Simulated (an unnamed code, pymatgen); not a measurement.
## CoBiS3: diffraction from a script

Aim: the powder lines of CoBiS3, from the structure by a short script. A made-up structure: cell and coordinates come from a PBE relaxation of a made-up starting structure.

Library: pymatgen 2026.9.24; kinematic powder X-ray diffraction, neutral independent atoms without anomalous dispersion, Lorentz-polarisation factor of an unpolarised beam without monochromator. For the neutron runs: kinematic powder neutron diffraction, constant wavelength, bound coherent scattering lengths of natural elements, Lorentz factor 1/(sin² θ cos θ), nuclear scattering alone.

## Run 1: X-rays of λ = 0.1173 Å

sample.cif:

```cif
data_sample
_cell_length_a 6.39025
_cell_length_b 6.39025
_cell_length_c 7.83152
_cell_angle_alpha 90.0000
_cell_angle_beta 90.0000
_cell_angle_gamma 120.0000
_space_group_name_H-M_alt 'R-3m'
_space_group_IT_number 166
loop_
_space_group_symop_operation_xyz
  'x,y,z'
  '-x,-y,-z'
  '-y,x-y,z'
  'y,-x+y,-z'
  '-x+y,-x,z'
  'x-y,x,-z'
  'y,x,-z'
  '-y,-x,z'
  'x-y,-y,-z'
  '-x+y,y,z'
  '-x,-x+y,-z'
  'x,x-y,z'
  'x+666667/1000000,y+333333/1000000,z+333333/1000000'
  '-x+666667/1000000,-y+333333/1000000,-z+333333/1000000'
  '-y+666667/1000000,x-y+333333/1000000,z+333333/1000000'
  'y+666667/1000000,-x+y+333333/1000000,-z+333333/1000000'
  '-x+y+666667/1000000,-x+333333/1000000,z+333333/1000000'
  'x-y+666667/1000000,x+333333/1000000,-z+333333/1000000'
  'y+666667/1000000,x+333333/1000000,-z+333333/1000000'
  '-y+666667/1000000,-x+333333/1000000,z+333333/1000000'
  'x-y+666667/1000000,-y+333333/1000000,-z+333333/1000000'
  '-x+y+666667/1000000,y+333333/1000000,z+333333/1000000'
  '-x+666667/1000000,-x+y+333333/1000000,-z+333333/1000000'
  'x+666667/1000000,x-y+333333/1000000,z+333333/1000000'
  'x+333333/1000000,y+666667/1000000,z+666667/1000000'
  '-x+333333/1000000,-y+666667/1000000,-z+666667/1000000'
  '-y+333333/1000000,x-y+666667/1000000,z+666667/1000000'
  'y+333333/1000000,-x+y+666667/1000000,-z+666667/1000000'
  '-x+y+333333/1000000,-x+666667/1000000,z+666667/1000000'
  'x-y+333333/1000000,x+666667/1000000,-z+666667/1000000'
  'y+333333/1000000,x+666667/1000000,-z+666667/1000000'
  '-y+333333/1000000,-x+666667/1000000,z+666667/1000000'
  'x-y+333333/1000000,-y+666667/1000000,-z+666667/1000000'
  '-x+y+333333/1000000,y+666667/1000000,z+666667/1000000'
  '-x+333333/1000000,-x+y+666667/1000000,-z+666667/1000000'
  'x+333333/1000000,x-y+666667/1000000,z+666667/1000000'
loop_
_atom_site_label
_atom_site_type_symbol
_atom_site_fract_x
_atom_site_fract_y
_atom_site_fract_z
_atom_site_occupancy
  Bi1 Bi 0.000000 0.000000 0.000000 1
  Co1 Co 0.333333 0.666667 0.166667 1
  S1 S 0.166667 0.333333 0.333333 1
```

Contents of run.py:

```python
from pymatgen.analysis.diffraction.xrd import XRDCalculator
from pymatgen.core import Structure

s = Structure.from_file("sample.cif")
print(s.composition.formula, "|", len(s), "sites | density %.3f g/cm^3" % s.density)
calc = XRDCalculator(wavelength=0.1173)
pat = calc.get_pattern(s, two_theta_range=(0, 5))
print("2theta      d       I   hkl x multiplicity")
for tt, d, i, hkls in zip(pat.x, pat.d_hkls, pat.y, pat.hkls):
    if i >= 0.5:
        print("%7.3f %7.4f %7.2f  " % (tt, d, i) + " ".join("(" + " ".join(map(str, h["hkl"])) + ")x%d" % h["multiplicity"] for h in hkls))
```

```console
$ python run.py
```

```text
Co3 Bi3 S9 | 15 sites | density 6.549 g/cm^3
2theta      d       I   hkl x multiplicity
  1.487  4.5196   42.73  (1 0 -1 1)x12
  2.103  3.1965   97.44  (1 0 -1 2)x12
  2.104  3.1951   97.34  (2 -1 -1 0)x6
  2.575  2.6105   21.36  (0 0 0 3)x2
  2.576  2.6090   63.99  (2 0 -2 1)x12
  2.974  2.2598  100.00  (2 0 -2 2)x12
  3.325  2.0216   15.05  (2 -1 -1 3)x12
  3.326  2.0209   15.04  (3 -1 -2 1)x24
  3.642  1.8458   24.89  (1 0 -1 4)x12
  3.643  1.8450   49.72  (3 -1 -2 2)x24
  3.644  1.8447   24.85  (3 0 -3 0)x6
  4.206  1.5983   38.01  (2 0 -2 4)x12
  4.208  1.5976   37.96  (4 -2 -2 0)x6
  4.461  1.5071    3.70  (1 0 -1 5)x12
  4.462  1.5065    7.40  (3 0 -3 3)x12
  4.463  1.5062    7.39  (4 -1 -3 1)x24
  4.703  1.4294   24.37  (3 -1 -2 4)x24
  4.704  1.4290   24.35  (4 -1 -3 2)x24
  4.932  1.3631   11.05  (2 0 -2 5)x12
  4.934  1.3626   22.09  (4 -2 -2 3)x12
  4.934  1.3624   11.04  (4 0 -4 1)x12
```

Time and hardware: 1.4 s on 4 threads of Arm Neoverse V1, with other jobs on the host, peak memory 0.17 GiB.

21 lines are printed; the strongest is 202 at 2.97° (d = 2.260 Å).

## Run 2: neutrons of λ = 1.622 Å

Contents of POSCAR:

```
sample
1.0
    6.3902499600     0.0000000000     0.0000000000
   -3.1951249800     5.5341188100     0.0000000000
    0.0000000000     0.0000000000     7.8315249600
Bi Co S
3 3 9
Direct
0.00000000 0.00000000 0.00000000
0.66666667 0.33333333 0.33333333
0.33333333 0.66666667 0.66666667
0.33333333 0.66666667 0.16666667
0.00000000 0.00000000 0.50000000
0.66666667 0.33333333 0.83333333
0.16666667 0.33333333 0.33333333
0.50000000 0.50000000 0.00000000
0.00000000 0.50000000 0.00000000
0.83333333 0.66666667 0.66666667
0.16666667 0.83333333 0.33333333
0.66666667 0.83333333 0.33333333
0.50000000 0.00000000 0.00000000
0.83333333 0.16666667 0.66666667
0.33333333 0.16666667 0.66666667
```

run.py:

```python
from pymatgen.analysis.diffraction.neutron import NDCalculator
from pymatgen.core import Structure

s = Structure.from_file("POSCAR")
print(s.composition.formula, "|", len(s), "sites | density %.3f g/cm^3" % s.density)
calc = NDCalculator(wavelength=1.622)
pat = calc.get_pattern(s, two_theta_range=(10, 80))
from math import pi
print("  2theta        Q        d        I  hkl")
for tt, d, i, hkls in zip(pat.x, pat.d_hkls, pat.y, pat.hkls):
    if i >= 0.5:
        print(f"{tt:8.3f} {2 * pi / d:8.4f} {d:8.4f} {i:8.2f}  " + " ".join("(" + " ".join(map(str, h["hkl"])) + ")x%d" % h["multiplicity"] for h in hkls))
```

```console
$ python run.py
```

```text
Co3 Bi3 S9 | 15 sites | density 6.549 g/cm^3
  2theta        Q        d        I  hkl
  20.675   1.3902   4.5196    10.12  (1 0 -1 1)x12
  29.395   1.9656   3.1965    33.72  (1 0 -1 2)x12
  29.408   1.9665   3.1951    33.69  (2 -1 -1 0)x6
  36.199   2.4069   2.6105    24.27  (0 0 0 3)x2
  36.221   2.4083   2.6090    72.74  (2 0 -2 1)x12
  42.063   2.7804   2.2598   100.00  (2 0 -2 2)x12
  47.303   3.1081   2.0216     4.35  (2 -1 -1 3)x12
  47.321   3.1092   2.0209     4.35  (3 -1 -2 1)x24
  52.129   3.4041   1.8458    12.11  (1 0 -1 4)x12
  52.153   3.4056   1.8450    24.19  (3 -1 -2 2)x24
  52.161   3.4061   1.8447    12.09  (3 0 -3 0)x6
  60.985   3.9313   1.5983    54.18  (2 0 -2 4)x12
  61.015   3.9330   1.5976    54.14  (4 -2 -2 0)x6
  65.111   4.1690   1.5071     1.31  (1 0 -1 5)x12
  65.139   4.1707   1.5065     2.63  (3 0 -3 3)x12
  65.154   4.1715   1.5062     2.63  (4 -1 -3 1)x24
  69.134   4.3957   1.4294    15.84  (3 -1 -2 4)x24
  69.155   4.3968   1.4290    15.83  (4 -1 -3 2)x24
  73.022   4.6096   1.3631    23.48  (2 0 -2 5)x12
  73.049   4.6110   1.3626    46.94  (4 -2 -2 3)x12
  73.062   4.6117   1.3624    23.46  (4 0 -4 1)x12
  76.827   4.8138   1.3053    13.25  (0 0 0 6)x2
  76.880   4.8166   1.3045    39.71  (4 0 -4 2)x12
```

Time and hardware: 1.5 s on 4 threads of Arm Neoverse V1, on a shared host, peak memory 0.17 GiB.

23 lines are printed; the strongest is 202 at 42.06° (d = 2.260 Å).

**Reading.** The cell of run 1 is trigonal, R-3m. All indices obey -h+k+l=3n, so the lattice is rhombohedrally centred (R). The space group sets no further condition on zones or rows. Absences alone leave R3, R-3, R32, R3m and R-3m; intensities must choose among them. pymatgen writes hexagonal indices with four numbers and prints one member of each family of equal d, which need not be the member that the centring allows; its multiplicities count absent members too.

[Logs are printed without paths, hosts, clocks, repeated set-up lines and the standing remarks that a program may print on its own settings, such as how far it seeks lower states.]

[A formula made up here can match a known compound.]
